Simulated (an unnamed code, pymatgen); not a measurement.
# Fe2Co3O2: diffraction from a script

Aim: the powder lines of Fe2Co3O2, from the structure by a short script. The structure is made up (other elements in a known structure type) and was relaxed with DFT (PBEsol) in that symmetry; it need not be stable.

Library: pymatgen 2026.9.24; kinematic powder X-ray diffraction, neutral independent atoms without anomalous dispersion, Lorentz-polarisation factor of an unpolarised beam without monochromator.

## Run 1: Cu Kα1 X-rays, λ = 1.54056 Å

Contents of run.py:

```python
from pymatgen.analysis.diffraction.xrd import XRDCalculator
from pymatgen.core import Lattice, Structure

s = Structure.from_spacegroup(
    "R-3m", Lattice.hexagonal(4.95262, 10.93245),
    ["Co", "Fe", "Fe", "O"],
    [[1/3, 0.16667, 0.16667],
     [1/3, 2/3, 0.16667],
     [0, 0, 0],
     [1/3, 2/3, 0.94217]], tol=1e-3)
print(s.composition.formula, "|", len(s), "sites | density %.3f g/cm^3" % s.density)
calc = XRDCalculator(wavelength="CuKa1")
pat = calc.get_pattern(s, two_theta_range=(5, 110))
from math import pi
print("  2theta        Q        d        I  hkl")
for tt, d, i, hkls in zip(pat.x, pat.d_hkls, pat.y, pat.hkls):
    if i >= 0.1:
        print(f"{tt:8.3f} {2 * pi / d:8.4f} {d:8.4f} {i:8.2f}  " + " ".join("(" + " ".join(map(str, h["hkl"])) + ")x%d" % h["multiplicity"] for h in hkls))
```

```console
$ python run.py
```

```text
Fe6 Co9 O6 | 21 sites | density 6.875 g/cm^3
  2theta        Q        d        I  hkl
  22.246   1.5736   3.9928    29.91  (1 0 -1 1)x12
  24.406   1.7242   3.6441    71.84  (0 0 0 3)x2
  26.391   1.8621   3.3743     3.23  (1 0 -1 2)x12
  36.246   2.5373   2.4763    20.50  (2 -1 -1 0)x6
  39.046   2.7260   2.3049    13.96  (1 0 -1 4)x12
  42.941   2.9857   2.1044    57.55  (2 0 -2 1)x12
  44.182   3.0677   2.0482    16.87  (2 -1 -1 3)x12
  45.391   3.1473   1.9964   100.00  (2 0 -2 2)x12
  46.585   3.2255   1.9480     1.97  (1 0 -1 5)x12
  50.017   3.4484   1.8221    26.73  (0 0 0 6)x2
  54.330   3.7241   1.6872    79.69  (2 0 -2 4)x12
  57.416   3.9182   1.6036     4.12  (3 -1 -2 1)x24
  59.420   4.0427   1.5542     0.92  (3 -1 -2 2)x24
  60.412   4.1039   1.5310    22.35  (2 0 -2 5)x12
  63.317   4.2813   1.4676     1.41  (2 -1 -1 6)x12
  63.321   4.2815   1.4675     3.37  (1 0 -1 7)x12
  65.200   4.3948   1.4297     2.75  (3 0 -3 0)x6
  67.070   4.5063   1.3943     4.35  (3 -1 -2 4)x24
  70.726   4.7209   1.3309     3.45  (3 0 -3 3)x12
  72.528   4.8249   1.3022     1.10  (3 -1 -2 5)x24
  72.539   4.8256   1.3021     1.13  (1 0 -1 8)x12
  75.198   4.9769   1.2625     6.94  (2 0 -2 7)x12
  76.942   5.0746   1.2382    26.19  (4 -2 -2 0)x6
  78.710   5.1726   1.2147     3.37  (0 0 0 9)x2
  81.286   5.3130   1.1826     1.40  (4 -1 -3 1)x24
  82.150   5.3595   1.1723    12.34  (4 -2 -2 3)x12
  83.009   5.4055   1.1624     0.39  (4 -1 -3 2)x24
  83.884   5.4520   1.1525    18.39  (2 0 -2 8)x12
  86.444   5.5862   1.1248     0.60  (3 0 -3 6)x12
  86.448   5.5863   1.1247     2.50  (3 -1 -2 7)x24
  89.853   5.7605   1.0907     1.79  (4 -1 -3 4)x24
  89.871   5.7614   1.0906     0.47  (2 -1 -1 9)x12
[... 13 lines left out ...]
```

Time and hardware: 1.1 s on 4 threads of Arm Neoverse V2, with other jobs on the host, peak memory 0.27 GiB.

45 lines are printed; the strongest is 202 at 45.39° (d = 1.996 Å).

## Run 2: Cu Kα1 X-rays, λ = 1.54056 Å

Changes to run.py:

```diff
@@ -10 +10 @@
-     [1/3, 2/3, 0.94217]], tol=1e-3)
+     [1/3, 2/3, 0.94112]], tol=1e-3)
```

```console
$ python run.py
```

```text
Fe6 Co9 O6 | 21 sites | density 6.875 g/cm^3
  2theta        Q        d        I  hkl
  22.246   1.5736   3.9928    30.19  (1 0 -1 1)x12
  24.406   1.7242   3.6441    72.44  (0 0 0 3)x2
  26.391   1.8621   3.3743     3.19  (1 0 -1 2)x12
  36.246   2.5373   2.4763    20.52  (2 -1 -1 0)x6
  39.046   2.7260   2.3049    14.15  (1 0 -1 4)x12
  42.941   2.9857   2.1044    57.48  (2 0 -2 1)x12
  44.182   3.0677   2.0482    16.64  (2 -1 -1 3)x12
  45.391   3.1473   1.9964   100.00  (2 0 -2 2)x12
  46.585   3.2255   1.9480     2.04  (1 0 -1 5)x12
  50.017   3.4484   1.8221    26.58  (0 0 0 6)x2
  54.330   3.7241   1.6872    79.98  (2 0 -2 4)x12
  57.416   3.9182   1.6036     4.15  (3 -1 -2 1)x24
  59.420   4.0427   1.5542     0.91  (3 -1 -2 2)x24
  60.412   4.1039   1.5310    22.23  (2 0 -2 5)x12
  63.317   4.2813   1.4676     1.35  (2 -1 -1 6)x12
  63.321   4.2815   1.4675     3.33  (1 0 -1 7)x12
  65.200   4.3948   1.4297     2.75  (3 0 -3 0)x6
  67.070   4.5063   1.3943     4.40  (3 -1 -2 4)x24
  70.726   4.7209   1.3309     3.41  (3 0 -3 3)x12
  72.528   4.8249   1.3022     1.14  (3 -1 -2 5)x24
  72.539   4.8256   1.3021     1.18  (1 0 -1 8)x12
  75.198   4.9769   1.2625     6.99  (2 0 -2 7)x12
  76.942   5.0746   1.2382    26.22  (4 -2 -2 0)x6
  78.710   5.1726   1.2147     3.37  (0 0 0 9)x2
  81.286   5.3130   1.1826     1.41  (4 -1 -3 1)x24
  82.150   5.3595   1.1723    12.41  (4 -2 -2 3)x12
  83.009   5.4055   1.1624     0.39  (4 -1 -3 2)x24
  83.884   5.4520   1.1525    18.55  (2 0 -2 8)x12
  86.444   5.5862   1.1248     0.58  (3 0 -3 6)x12
  86.448   5.5863   1.1247     2.47  (3 -1 -2 7)x24
  89.853   5.7605   1.0907     1.81  (4 -1 -3 4)x24
  89.871   5.7614   1.0906     0.48  (2 -1 -1 9)x12
[... 13 lines left out ...]
```

Run time: 1.1 s on 4 threads of Arm Neoverse V2 (shared host), peak memory 0.27 GiB.

45 lines are printed; the strongest is 202 at 45.39° (d = 1.996 Å), with the O site 4 moved along a free direction, symmetry kept, shift (Å) = 0.0115.

## Run 3: Cu Kα1 X-rays, λ = 1.54056 Å

Changes to run.py:

```diff
@@ -10 +10 @@
-     [1/3, 2/3, 0.94112]], tol=1e-3)
+     [1/3, 2/3, 0.94008]], tol=1e-3)
```

```console
$ python run.py
```

```text
Fe6 Co9 O6 | 21 sites | density 6.875 g/cm^3
  2theta        Q        d        I  hkl
  22.246   1.5736   3.9928    30.46  (1 0 -1 1)x12
  24.406   1.7242   3.6441    73.03  (0 0 0 3)x2
  26.391   1.8621   3.3743     3.15  (1 0 -1 2)x12
  36.246   2.5373   2.4763    20.54  (2 -1 -1 0)x6
  39.046   2.7260   2.3049    14.32  (1 0 -1 4)x12
  42.941   2.9857   2.1044    57.40  (2 0 -2 1)x12
  44.182   3.0677   2.0482    16.42  (2 -1 -1 3)x12
  45.391   3.1473   1.9964   100.00  (2 0 -2 2)x12
  46.585   3.2255   1.9480     2.12  (1 0 -1 5)x12
  50.017   3.4484   1.8221    26.43  (0 0 0 6)x2
  54.330   3.7241   1.6872    80.26  (2 0 -2 4)x12
  57.416   3.9182   1.6036     4.18  (3 -1 -2 1)x24
  59.420   4.0427   1.5542     0.90  (3 -1 -2 2)x24
  60.412   4.1039   1.5310    22.10  (2 0 -2 5)x12
  63.317   4.2813   1.4676     1.30  (2 -1 -1 6)x12
  63.321   4.2815   1.4675     3.29  (1 0 -1 7)x12
  65.200   4.3948   1.4297     2.75  (3 0 -3 0)x6
  67.070   4.5063   1.3943     4.45  (3 -1 -2 4)x24
  70.726   4.7209   1.3309     3.37  (3 0 -3 3)x12
  72.528   4.8249   1.3022     1.17  (3 -1 -2 5)x24
  72.539   4.8256   1.3021     1.23  (1 0 -1 8)x12
  75.198   4.9769   1.2625     7.04  (2 0 -2 7)x12
  76.942   5.0746   1.2382    26.24  (4 -2 -2 0)x6
  78.710   5.1726   1.2147     3.36  (0 0 0 9)x2
  81.286   5.3130   1.1826     1.42  (4 -1 -3 1)x24
  82.150   5.3595   1.1723    12.48  (4 -2 -2 3)x12
  83.009   5.4055   1.1624     0.39  (4 -1 -3 2)x24
  83.884   5.4520   1.1525    18.71  (2 0 -2 8)x12
  86.444   5.5862   1.1248     0.55  (3 0 -3 6)x12
  86.448   5.5863   1.1247     2.44  (3 -1 -2 7)x24
  89.853   5.7605   1.0907     1.83  (4 -1 -3 4)x24
  89.871   5.7614   1.0906     0.49  (2 -1 -1 9)x12
[... 13 lines left out ...]
```

Time and hardware: 1.1 s on 4 threads of Arm Neoverse V2 (shared host), peak memory 0.27 GiB.

45 lines are printed; the strongest is 202 at 45.39° (d = 1.996 Å), with the O site 4 moved along a free direction, symmetry kept, shift (Å) = 0.0229.

## Run 4: Cu Kα1 X-rays, λ = 1.54056 Å

Changes to run.py:

```diff
@@ -10 +10 @@
-     [1/3, 2/3, 0.94008]], tol=1e-3)
+     [1/3, 2/3, 0.93798]], tol=1e-3)
```

```console
$ python run.py
```

```text
Fe6 Co9 O6 | 21 sites | density 6.875 g/cm^3
  2theta        Q        d        I  hkl
  22.246   1.5736   3.9928    31.01  (1 0 -1 1)x12
  24.406   1.7242   3.6441    74.26  (0 0 0 3)x2
  26.391   1.8621   3.3743     3.09  (1 0 -1 2)x12
  36.246   2.5373   2.4763    20.57  (2 -1 -1 0)x6
  39.046   2.7260   2.3049    14.66  (1 0 -1 4)x12
  42.941   2.9857   2.1044    57.25  (2 0 -2 1)x12
  44.182   3.0677   2.0482    15.96  (2 -1 -1 3)x12
  45.391   3.1473   1.9964   100.00  (2 0 -2 2)x12
  46.585   3.2255   1.9480     2.28  (1 0 -1 5)x12
  50.017   3.4484   1.8221    26.15  (0 0 0 6)x2
  54.330   3.7241   1.6872    80.79  (2 0 -2 4)x12
  57.416   3.9182   1.6036     4.24  (3 -1 -2 1)x24
  59.420   4.0427   1.5542     0.89  (3 -1 -2 2)x24
  60.412   4.1039   1.5310    21.84  (2 0 -2 5)x12
  63.317   4.2813   1.4676     1.19  (2 -1 -1 6)x12
  63.321   4.2815   1.4675     3.19  (1 0 -1 7)x12
  65.200   4.3948   1.4297     2.76  (3 0 -3 0)x6
  67.070   4.5063   1.3943     4.55  (3 -1 -2 4)x24
  70.726   4.7209   1.3309     3.29  (3 0 -3 3)x12
  72.528   4.8249   1.3022     1.24  (3 -1 -2 5)x24
  72.539   4.8256   1.3021     1.32  (1 0 -1 8)x12
  75.198   4.9769   1.2625     7.17  (2 0 -2 7)x12
  76.942   5.0746   1.2382    26.28  (4 -2 -2 0)x6
  78.710   5.1726   1.2147     3.34  (0 0 0 9)x2
  81.286   5.3130   1.1826     1.44  (4 -1 -3 1)x24
  82.150   5.3595   1.1723    12.63  (4 -2 -2 3)x12
  83.009   5.4055   1.1624     0.39  (4 -1 -3 2)x24
  83.884   5.4520   1.1525    19.02  (2 0 -2 8)x12
  86.444   5.5862   1.1248     0.52  (3 0 -3 6)x12
  86.448   5.5863   1.1247     2.37  (3 -1 -2 7)x24
  89.853   5.7605   1.0907     1.86  (4 -1 -3 4)x24
  89.871   5.7614   1.0906     0.51  (2 -1 -1 9)x12
[... 13 lines left out ...]
```

It took 1.1 s on 4 threads of Arm Neoverse V2, with other jobs on the host, peak memory 0.27 GiB.

45 lines are printed; the strongest is 202 at 45.39° (d = 1.996 Å), with the O site 4 moved along a free direction, symmetry kept, shift (Å) = 0.0458.

## Run 5

Contents of sample.cif:

```cif
data_sample
_cell_length_a 4.95262
_cell_length_b 4.95262
_cell_length_c 10.93245
_cell_angle_alpha 90.0000
_cell_angle_beta 90.0000
_cell_angle_gamma 120.0000
_space_group_name_H-M_alt 'R-3m'
_space_group_IT_number 166
loop_
_space_group_symop_operation_xyz
  'x,y,z'
  '-x,-y,-z'
  '-y,x-y,z'
  'y,-x+y,-z'
  '-x+y,-x,z'
  'x-y,x,-z'
  'y,x,-z'
  '-y,-x,z'
  'x-y,-y,-z'
  '-x+y,y,z'
  '-x,-x+y,-z'
  'x,x-y,z'
  'x+333333/1000000,y+666667/1000000,z+666667/1000000'
  '-x+333333/1000000,-y+666667/1000000,-z+666667/1000000'
  '-y+333333/1000000,x-y+666667/1000000,z+666667/1000000'
  'y+333333/1000000,-x+y+666667/1000000,-z+666667/1000000'
  '-x+y+333333/1000000,-x+666667/1000000,z+666667/1000000'
  'x-y+333333/1000000,x+666667/1000000,-z+666667/1000000'
  'y+333333/1000000,x+666667/1000000,-z+666667/1000000'
  '-y+333333/1000000,-x+666667/1000000,z+666667/1000000'
  'x-y+333333/1000000,-y+666667/1000000,-z+666667/1000000'
  '-x+y+333333/1000000,y+666667/1000000,z+666667/1000000'
  '-x+333333/1000000,-x+y+666667/1000000,-z+666667/1000000'
  'x+333333/1000000,x-y+666667/1000000,z+666667/1000000'
  'x+666667/1000000,y+333333/1000000,z+333333/1000000'
  '-x+666667/1000000,-y+333333/1000000,-z+333333/1000000'
  '-y+666667/1000000,x-y+333333/1000000,z+333333/1000000'
  'y+666667/1000000,-x+y+333333/1000000,-z+333333/1000000'
  '-x+y+666667/1000000,-x+333333/1000000,z+333333/1000000'
  'x-y+666667/1000000,x+333333/1000000,-z+333333/1000000'
  'y+666667/1000000,x+333333/1000000,-z+333333/1000000'
  '-y+666667/1000000,-x+333333/1000000,z+333333/1000000'
  'x-y+666667/1000000,-y+333333/1000000,-z+333333/1000000'
  '-x+y+666667/1000000,y+333333/1000000,z+333333/1000000'
  '-x+666667/1000000,-x+y+333333/1000000,-z+333333/1000000'
  'x+666667/1000000,x-y+333333/1000000,z+333333/1000000'
loop_
_atom_site_label
_atom_site_type_symbol
_atom_site_fract_x
_atom_site_fract_y
_atom_site_fract_z
_atom_site_occupancy
  Co1 Co 0.333333 0.166667 0.166667 1
  Fe1 Fe 0.333333 0.666667 0.166667 1
  Fe2 Fe 0.000000 0.000000 0.000000 1
  O1 O 0.333333 0.666667 0.94217 1
```

Contents of run.py:

```python
from pymatgen.analysis.diffraction.xrd import XRDCalculator
from pymatgen.io.cif import CifParser

s = CifParser("sample.cif", occupancy_tolerance=1.01).parse_structures(primitive=False)[0]
print(s.composition.formula, "|", len(s), "sites | density %.3f g/cm^3" % s.density)
calc = XRDCalculator(wavelength="CuKa", debye_waller_factors={"Co": 0.012, "Fe": 0.0139, "O": 0.017})
pat = calc.get_pattern(s, two_theta_range=(0, 80))
print("2theta      d       I   hkl x multiplicity")
for tt, d, i, hkls in zip(pat.x, pat.d_hkls, pat.y, pat.hkls):
    if i >= 1:
        print("%7.3f %7.4f %7.2f  " % (tt, d, i) + " ".join("(" + " ".join(map(str, h["hkl"])) + ")x%d" % h["multiplicity"] for h in hkls))
```

```console
$ python run.py
```

```text
Fe6 Co9 O6 | 21 sites | density 6.875 g/cm^3
2theta      d       I   hkl x multiplicity
 22.265  3.9928   29.95  (1 0 -1 1)x12
 24.426  3.6441   71.94  (0 0 0 3)x2
 26.414  3.3743    3.23  (1 0 -1 2)x12
 36.277  2.4763   20.51  (2 -1 -1 0)x6
 39.080  2.3049   13.96  (1 0 -1 4)x12
 42.979  2.1044   57.56  (2 0 -2 1)x12
 44.221  2.0482   16.87  (2 -1 -1 3)x12
 45.431  1.9964  100.00  (2 0 -2 2)x12
 46.626  1.9480    1.97  (1 0 -1 5)x12
 50.061  1.8221   26.72  (0 0 0 6)x2
 54.379  1.6872   79.63  (2 0 -2 4)x12
 57.468  1.6036    4.12  (3 -1 -2 1)x24
 60.467  1.5310   22.32  (2 0 -2 5)x12
 63.376  1.4676    1.41  (2 -1 -1 6)x12
 63.380  1.4675    3.37  (1 0 -1 7)x12
 65.261  1.4297    2.74  (3 0 -3 0)x6
 67.133  1.3943    4.34  (3 -1 -2 4)x24
 70.793  1.3309    3.45  (3 0 -3 3)x12
 72.598  1.3022    1.10  (3 -1 -2 5)x24
 72.609  1.3021    1.13  (1 0 -1 8)x12
 75.272  1.2625    6.92  (2 0 -2 7)x12
 77.018  1.2382   26.13  (4 -2 -2 0)x6
 78.788  1.2147    3.36  (0 0 0 9)x2
```

Time and hardware: 1.1 s on 4 threads of Arm Neoverse V2, on a shared host, peak memory 0.27 GiB.

What went wrong?

The fault: U values given where B is asked. The program takes B = 8π²U, about 79 times U, so these values damp almost nothing and high-angle lines come out too strong. This output isn't the pattern of the compound under the conditions meant.

**Reading.** The cell of run 1 is trigonal, R-3m. All indices obey -h+k+l=3n, so the lattice is rhombohedrally centred (R). The space group sets no further condition on zones or rows. Absences alone leave R3, R-3, R32, R3m and R-3m; intensities must choose among them. pymatgen writes hexagonal indices with four numbers and prints one member of each family of equal d, which need not be the member that the centring allows; its multiplicities count absent members too.

[Logs are printed without paths, hosts, clocks, repeated set-up lines and the standing remarks that a program may print on its own settings, such as how far it seeks lower states.]

[A formula made up here can match a known compound.]
